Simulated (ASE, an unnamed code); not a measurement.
# Wurtzite SiC, displaced supercell (588 atoms): from LDA to hybrid functionals

Aim: see how levels and forces of wurtzite SiC, displaced supercell (588 atoms) change from semilocal to hybrid functionals, and at what cost.

Calculated with the unnamed code; Kohn-Sham DFT, PBE, PAW (set soft_2), plane waves.

Most raw output is cut from this account.

### Step 1. Set-up

The cell holds 588 atoms: 294 Si and 294 C. Its edges and angles: a = 21.532 Å, b = 21.532 Å, c = 15.144 Å, α = 90.0°, β = 90.0°, γ = 120.0°. It derives from SiC (wurtzite), repeated 7×7×3. Wurtzite SiC (a = 3.076 Å, c = 5.048 Å), 7 x 7 x 3 conventional cells; every coordinate displaced by a Gaussian of 0.02 Å.

What the set-up can't give: Sampling is at Γ alone, for a cell whose shortest periodic width is 15 Å.

### Step 2. Plane-wave single point

This run is the reference for what follows, at a cutoff of 420 eV.

Input file input.yaml:

```yaml
crystal:
  lattice:
    - [21.532, 0.0, 0.0]
    - [-10.766, 18.64726, 0.0]
    - [0.0, 0.0, 15.144]
  atoms:
    - { symbol: Si, position: [0.00221, 0.00175, 0.00174] }
    - { symbol: C, position: [0.04876, 0.09677, 0.03962] }
    - { symbol: Si, position: [0.04779, 0.09502, 0.16606] }
    - { symbol: C, position: [0.99914, 6.0e-05, 0.20683] }
    - { symbol: Si, position: [0.99984, 0.99993, 0.3328] }
    - { symbol: C, position: [0.04755, 0.09389, 0.37429] }
    - { symbol: Si, position: [0.04671, 0.09495, 0.50103] }
    - { symbol: C, position: [0.00188, 0.00076, 0.54251] }
    - { symbol: Si, position: [0.99982, 0.99917, 0.66614] }
    - { symbol: C, position: [0.04935, 0.09764, 0.70704] }
    - { symbol: Si, position: [0.0461, 0.09445, 0.83495] }
    - { symbol: C, position: [5.0e-05, 0.99947, 0.87976] }
    - { symbol: Si, position: [0.00074, 0.143, 0.00207] }
    - { symbol: C, position: [0.04898, 0.23792, 0.04056] }
    - { symbol: Si, position: [0.04773, 0.23704, 0.16758] }
    - { symbol: C, position: [0.99842, 0.1403, 0.21113] }
    - { symbol: Si, position: [0.99938, 0.14331, 0.33359] }
    - { symbol: C, position: [0.04687, 0.23747, 0.37501] }
    - { symbol: Si, position: [0.04682, 0.23672, 0.49993] }
    - { symbol: C, position: [0.00025, 0.14265, 0.53954] }
    - { symbol: Si, position: [0.00063, 0.14281, 0.66767] }
    - { symbol: C, position: [0.0476, 0.2396, 0.7069] }
    - { symbol: Si, position: [0.04969, 0.23982, 0.83264] }
    - { symbol: C, position: [0.99841, 0.14121, 0.87621] }
    - { symbol: Si, position: [0.99962, 0.28467, 0.99994] }
    - { symbol: C, position: [0.04825, 0.38164, 0.04129] }
    - { symbol: Si, position: [0.0466, 0.37984, 0.16526] }
    - { symbol: C, position: [0.00039, 0.28682, 0.20993] }
    - { symbol: Si, position: [0.99956, 0.28617, 0.3327] }
    - { symbol: C, position: [0.04769, 0.38173, 0.37661] }
    - { symbol: Si, position: [0.04814, 0.38193, 0.49881] }
    - { symbol: C, position: [0.99992, 0.28703, 0.5393] }
    [... 550 atom lines left out ...]
    - { symbol: Si, position: [0.90495, 0.95199, 0.49838] }
    - { symbol: C, position: [0.85787, 0.85739, 0.54147] }
    - { symbol: Si, position: [0.85473, 0.85621, 0.66767] }
    - { symbol: C, position: [0.90534, 0.95363, 0.70858] }
    - { symbol: Si, position: [0.90302, 0.95049, 0.83294] }
    - { symbol: C, position: [0.85619, 0.85677, 0.87789] }
kpoints:
  mp_grid: { grid: [1, 1, 1] }
hamiltonian:
  xc: pbe
scf:
  occupations: { method: fixed }
output:
  forces: true
  stress: true
  populations: true
  dos:
    method: { smearing: { sigma: 0.08 } }
    de: 0.1
    projected: { site_lists: { C: [C], Si: [Si] } }
  eigenvalues: true
  write_density: true
  write_potential: true
  volumetric_format: npy
```

On the command line:

```bash
> dft run input.yaml --threads 32 --pin off --max-ram 92160MiB --backend cuda --events-out ev --progress --plain --runs-dir out --max-vram 78GiB
```

Run time: 8.5 s. Hardware: 1 × NVIDIA GB200 with 32 threads of Arm Neoverse V2, shared host; peak memory 3.4 GiB.

That memory is the host's; the program planned up to 28.1 GiB on the GPU. Forces of this run were stored rounded, and per-atom blocks of the log weren't kept.

The run gave:

* free energy: -260811.4389 eV
* free energy per atom: -443.5569 eV/atom
* SCF cycles: 8
* pressure: 3.821 GPa
* r.m.s. force component: 0.5991 eV/Å
* longest force: 2.379 eV/Å
* Fermi energy: 9.692 eV
* gap (highest filled to lowest empty level): 2.436 eV
* spilling of the projection: 0.009902

The r.m.s. force component of 0.60 eV/Å and the pressure of 3.8 GPa set the scale for the differences below.

### Step 3. Functional HSE06

HSE06 mixes in a quarter of exact exchange at short range, which counters self-interaction, at a higher cost.

This step: Kohn-Sham DFT, HSE06, PAW (set soft_2), plane waves (unnamed code).

input.yaml: that of step 2 with these lines changed.

```diff
@@ -10,3 +10,3 @@
 hamiltonian:
-  xc: pbe
+  xc: hse06
 scf:
@@ -22,4 +22 @@
   eigenvalues: true
-  write_density: true
-  write_potential: true
-  volumetric_format: npy
```

Elapsed: 5.7 min, on 1 × NVIDIA GB200 with 32 threads; peak memory 60 GiB.

That memory is the host's.

The program notes that the exchange threshold is loose for the stress and the SCF threshold is loose for the stress.

Forces differ from the reference by 31 meV/Å r.m.s., 5.1 % of their size; the pressure by -4.7 GPa and the gap by +0.89 eV. It took 5.7 min and 20 cycles; the reference's time can't be set against it, since the two runs asked for unlike analyses.

The run gave:

```yaml
free_energy: -260998.2928 eV
free_energy_per_atom: -443.8746 eV/atom
scf_cycles: 20
pressure: -0.8725 GPa
r_m_s_force_component: 0.6266 eV/Å
longest_force: 2.48 eV/Å
fermi_energy: 9.11 eV
spacing_of_highest_filled_and_lowest_empty_level: 3.33 eV
spilling_of_the_projection: 0.01037
```

Length of the force by element:

| element | coordination | atoms | mean length of the force (eV/Å) | spread | least | most |
| --- | --- | --- | --- | --- | --- | --- |
| C | all | 294 | 0.992 | 0.405 | 0.197 | 2.22 |
| Si | all | 294 | 1.00 | 0.447 | 0.157 | 2.48 |

Löwdin charges by element (they lack the spilled electrons, 0.041 e an atom on average):

```csv
element,coordination,atoms,mean charge (e),spread,least,most
C,all,294,-1.02,0.0081,-1.05,-1.000
Si,all,294,1.11,0.0113,1.08,1.14
```

Density of states as counts of states in windows of 1 eV (from the Fermi level), total and some projections:

```
from (eV)  to (eV)  total    C p  Si p  Si s   C s
      -14      -13  113.0    7.7  32.3  22.4  50.1
      -13      -12  175.1    7.4  57.4  19.5  89.7
      -12      -11   70.9    1.4  26.0   2.2  41.1
      -11      -10    0.0    0.0   0.0   0.0   0.0
      -10       -9   53.6   28.1  10.5  14.0   0.9
       -9       -8  154.3   78.8  21.5  46.3   7.1
       -8       -7  116.4   58.4  21.1  25.3  11.2
       -7       -6  207.1  107.2  54.0  24.5  20.2
       -6       -5  107.3   60.0  29.6   8.2   8.5
       -5       -4  234.3  139.3  68.1  15.3   9.8
       -4       -3  294.7  188.1  85.2   9.1   8.8
       -3       -2  251.4  176.8  61.6   5.4   3.9
       -2       -1  268.4  203.0  55.1   2.6   2.3
       -1        0   74.6   63.4   8.7   0.1   0.1
        0        1    1.7    1.5   0.1   0.0   0.0
        1        3    0.0    0.0   0.0   0.0   0.0
        3        4   46.5    4.0  20.6   5.0   7.8
        4        5  122.2   14.4  55.4  11.1  17.3
```

The curve was stored every 0.10 eV, coarse against its broadening of 0.08 eV, so these counts are rough.

With fixed occupations the program's Fermi level is the highest filled level; weight inside the gap is the broadening of levels at its edges.

Between -18 and -14 eV lie 229 more states.

Not all projections were asked for or kept, so they needn't add up to the total.

The levels nearest the highest filled one (over half full), pooled over k-points and spins:

| level less the highest filled one (eV) | occupation |
| --- | --- |
| -0.242 | 2 |
| -0.233 | 2 |
| -0.207 | 2 |
| -0.178 | 2 |
| -0.0252 | 2 |
| 0 | 2 |
| 3.33 | 0 |
| 3.34 | 0 |
| 3.38 | 0 |
| 3.40 | 0 |
| 3.41 | 0 |
| 3.43 | 0 |

### Step 4. Functional r2SCAN (500 eV)

The meta-GGA r2SCAN uses the kinetic energy density as well as the density and its gradient. Besides, the cutoff goes from 420 to 500 eV.

This step: Kohn-Sham DFT, r2SCAN, PAW (set soft_2), plane waves (unnamed code).

input.yaml: that of step 3 with these lines changed.

```diff
@@ -10,3 +10,3 @@
 hamiltonian:
-  xc: hse06
+  xc: r2scan
 scf:
```

It took 11 s on 1 × NVIDIA GB200 with 32 threads; peak memory 4.1 GiB; 42 s of CPU time.

That memory is the host's; the program planned up to 36.1 GiB on the GPU.

Forces differ from the reference by 22 meV/Å r.m.s., 3.7 % of their size; the pressure by -3.5 GPa and the gap by +0.38 eV.

### Step 5. Functional LDA

LDA has no gradient correction and tends to overbind.

This step: Kohn-Sham DFT, LDA, PAW (set soft_2), plane waves (unnamed code).

input.yaml: that of step 4 with these lines changed.

```diff
@@ -10,3 +10,3 @@
 hamiltonian:
-  xc: r2scan
+  xc: lda
 scf:
```

Run time: 8.1 s. Hardware: 1 × NVIDIA GB200 with 32 threads; peak memory 3.5 GiB.

That memory is the host's; the program planned up to 28.2 GiB on the GPU.

Forces differ from the reference by 16 meV/Å r.m.s., 2.7 % of their size; the pressure by -7.7 GPa and the gap by -0.11 eV.

### Step 6. Functional HSE06, support functions

HSE06 mixes in a quarter of exact exchange at short range, which counters self-interaction, at a higher cost. Besides, the basis becomes support functions.

This step: Kohn-Sham DFT, HSE06, PAW (set soft_2), localised support functions (medium) (unnamed code).

input.yaml, the sections that differ from step 5:

```yaml
hamiltonian:
  xc: hse06
scf:
  occupations: { method: fixed }
  eigensolver: { kind: { support_functions: { accuracy: medium } } }
  max_iter: 150
output:
  forces: true
  stress: true
  populations: true
  dos:
    method: { smearing: { sigma: 0.08 } }
    de: 0.1
    projected: { site_lists: { C: [C], Si: [Si] } }
# crystal, kpoints: as in step 5
```

Wall time 38 s (1 × NVIDIA GB200 with 32 threads); peak memory 5.7 GiB; 1.8 min of CPU time.

That memory is the host's; the program planned up to 31.4 GiB on the GPU.

The program notes that the band table was not solved further than the SCF left it and it switched symmetry off.

Keys that differ from the reference: hamiltonian.xc = "hse06", support_functions.accuracy = "medium" and scf.max_iter = 150.

Forces differ from the reference by 31 meV/Å r.m.s., 5.1 % of their size; the pressure by -4.7 GPa and the gap by +0.89 eV. It took 38 s and 10 cycles; the reference's time can't be set against it, since the two runs asked for unlike analyses. The two runs also began from different starting densities, which bears on cycles and time. Against plane waves with the same functional the forces differ by 0.26 meV/Å r.m.s.

### Step 7. Functional PBE0

PBE0 mixes in a quarter of exact exchange at all ranges.

This step: Kohn-Sham DFT, PBE0, PAW (set soft_2), plane waves (unnamed code).

input.yaml, the sections that differ from step 6:

```yaml
hamiltonian:
  xc: pbe0
scf:
  occupations: { method: fixed }
output:
  forces: true
  stress: true
  populations: true
  dos:
    method: { smearing: { sigma: 0.08 } }
    de: 0.1
    projected: { site_lists: { C: [C], Si: [Si] } }
  eigenvalues: true
# crystal, kpoints: as in step 6
```

It took 5.3 min on 1 × NVIDIA GB200 with 32 threads; peak memory 60 GiB; 1.7 h of CPU time.

That memory is the host's.

Forces differ from the reference by 32 meV/Å r.m.s., 5.3 % of their size; the pressure by -4.9 GPa and the gap by +1.6 eV. It took 5.3 min and 21 cycles; the reference's time can't be set against it, since the two runs asked for unlike analyses.

### Step 8. Functional PBEsol

PBEsol restores the gradient expansion of exchange for slowly varying densities and usually gives shorter bonds in solids than PBE.

This step: Kohn-Sham DFT, PBEsol, PAW (set soft_2), plane waves (unnamed code).

input.yaml: that of step 7 with these lines changed.

```diff
@@ -10,3 +10,3 @@
 hamiltonian:
-  xc: pbe0
+  xc: pbesol
 scf:
```

Run time: 7.1 s. Hardware: 1 × NVIDIA GB200 with 32 threads; peak memory 3.4 GiB; 27 s of CPU time.

That memory is the host's; the program planned up to 28.1 GiB on the GPU.

Forces differ from the reference by 4.6 meV/Å r.m.s., 0.77 % of their size; the pressure by -3.4 GPa and the gap by -0.15 eV.

### Step 9. Functional B3LYP

B3LYP mixes in a fifth of exact exchange at all ranges, with LYP correlation.

This step: Kohn-Sham DFT, B3LYP, PAW (set soft_2), plane waves (unnamed code).

input.yaml: that of step 8 with these lines changed.

```diff
@@ -10,3 +10,3 @@
 hamiltonian:
-  xc: pbesol
+  xc: b3lyp
 scf:
```

The job ended after 5.5 min (1 × NVIDIA GB200 with 32 threads; peak memory 60 GiB).

That memory is the host's.

Forces differ from the reference by 36 meV/Å r.m.s., 6.0 % of their size; the pressure by -0.67 GPa and the gap by +1.6 eV. It took 5.5 min and 22 cycles; the reference's time can't be set against it, since the two runs asked for unlike analyses.

### Step 10. Functional PBE0, support functions

PBE0 mixes in a quarter of exact exchange at all ranges. Besides, the basis becomes support functions.

This step: Kohn-Sham DFT, PBE0, PAW (set soft_2), localised support functions (medium) (unnamed code).

input.yaml, the sections that differ from step 9:

```yaml
hamiltonian:
  xc: pbe0
scf:
  occupations: { method: fixed }
  eigensolver: { kind: { support_functions: { accuracy: medium } } }
  max_iter: 150
output:
  forces: true
  stress: true
  populations: true
  dos:
    method: { smearing: { sigma: 0.08 } }
    de: 0.1
    projected: { site_lists: { C: [C], Si: [Si] } }
# crystal, kpoints: as in step 9
```

It took 9.3 min on 1 × NVIDIA GB200 with 32 threads; peak memory 82 GiB; 3.7 h of CPU time.

That memory is the host's; the program planned up to 25.9 GiB on the GPU.

The program notes that no search for missed states was made.

Keys that differ from the reference: hamiltonian.xc = "pbe0", support_functions.accuracy = "medium" and scf.max_iter = 150.

Forces differ from the reference by 32 meV/Å r.m.s., 5.3 % of their size; the pressure by -4.9 GPa and the gap by +1.6 eV. It took 9.3 min and 13 cycles; the reference's time can't be set against it, since the two runs asked for unlike analyses. The two runs also began from different starting densities, which bears on cycles and time. Against plane waves with the same functional the forces differ by 0.27 meV/Å r.m.s.

### Step 11. The ladder side by side

Differences are against the plane-wave reference (Kohn-Sham DFT, PBE, PAW (set soft_2), plane waves), whose r.m.s. force component is 0.599 eV/Å. Times are for 1 × NVIDIA GB200 with 32 threads of Arm Neoverse V2, shared host. The reference's time includes grids, which some other runs skip.

| run | Δ force, r.m.s. (meV/Å) | share of r.m.s. force (%) | Δ pressure (GPa) | Δ gap (eV) | cycles | time | host memory (GiB) |
| --- | --- | --- | --- | --- | --- | --- | --- |
| reference | - | - | - | - | 8 | 8.5 s | 3.4 |
| functional HSE06 | 30.8 | 5.14 | -4.69 | 0.894 | 20 | 5.7 min | 60 |
| functional r2SCAN (500 eV) | 22.2 | 3.70 | -3.50 | 0.375 | 8 | 11 s | 4.1 |
| functional LDA | 16.2 | 2.71 | -7.68 | -0.110 | 8 | 8.1 s | 3.5 |
| functional HSE06, support functions | 30.8 | 5.14 | -4.69 | 0.895 | 10 | 38 s | 5.7 |
| functional PBE0 | 31.9 | 5.32 | -4.86 | 1.62 | 21 | 5.3 min | 60 |
| functional PBEsol | 4.62 | 0.770 | -3.44 | -0.146 | 8 | 7.1 s | 3.4 |
| functional B3LYP | 35.7 | 5.96 | -0.666 | 1.63 | 22 | 5.5 min | 60 |
| functional PBE0, support functions | 31.9 | 5.32 | -4.86 | 1.62 | 13 | 9.3 min | 82 |

### Step 12. The reference in detail

The comparisons rest on this run, so its electronic structure is set out here.

Length of the force by element:

| element | coordination | atoms | mean length of the force (eV/Å) | spread | least | most |
| --- | --- | --- | --- | --- | --- | --- |
| C | all | 294 | 0.947 | 0.387 | 0.183 | 2.12 |
| Si | all | 294 | 0.962 | 0.428 | 0.140 | 2.38 |

Löwdin charges by element (they lack the spilled electrons, 0.040 e an atom on average):

```
element  coordination  atoms  mean charge (e)  spread  least    most
      C           all    294           -0.996  0.0082  -1.02  -0.971
     Si           all    294             1.08  0.0112   1.04    1.10
```

States in the cell by windows of 1 eV, zero at the Fermi level; some projections on atomic orbitals stand beside the total:

```
from (eV)  to (eV)  total    C p  Si p  Si s   C s
      -14      -13   79.3    6.4  21.8  21.4  29.2
      -13      -12  145.7   11.6  41.8  32.1  59.3
      -12      -11  162.2    8.6  50.0  23.6  79.3
      -11      -10  113.9    2.6  41.2   5.1  64.5
      -10       -9    0.0    0.0   0.0   0.0   0.0
       -9       -8   62.8   32.3  12.3  16.6   1.2
       -8       -7  214.7  106.9  32.1  60.6  14.2
       -7       -6  169.5   83.9  39.4  24.0  21.0
       -6       -5  120.9   63.6  34.8  12.6   9.1
       -5       -4  225.3  129.0  67.0  15.2  12.2
       -4       -3  237.5  146.0  70.1  10.7   8.4
       -3       -2  302.7  201.8  79.1   9.2   8.5
       -2       -1  344.7  257.1  75.1   3.3   3.0
       -1        0   84.1   71.2  10.1   0.2   0.1
        0        1    1.7    1.6   0.1   0.0   0.0
        1        2    0.0    0.0   0.0   0.0   0.0
        2        3   44.0    4.1  19.4   4.8   7.4
        3        4  129.0   16.3  57.7  12.0  19.0
        4        5  181.3   29.2  77.5  14.0  24.1
```

The curve was stored every 0.100 eV, coarse against its broadening of 0.08 eV, so these counts are rough.

With fixed occupations the program's Fermi level is the highest filled level; weight inside the gap is the broadening of levels at its edges.

Between -16 and -14 eV lie 87 more states.

Not all projections were asked for or kept, so they needn't add up to the total.

(Part 1 of 2 ends here.)

[Logs are printed without paths, hosts, clocks, repeated set-up lines and the standing remarks that a program may print on its own settings, such as how far it seeks lower states.]

[Hosts, paths, dates, database ids (printed as entryN), source tags and the programs' standing remarks are cut or masked in the printed files.]
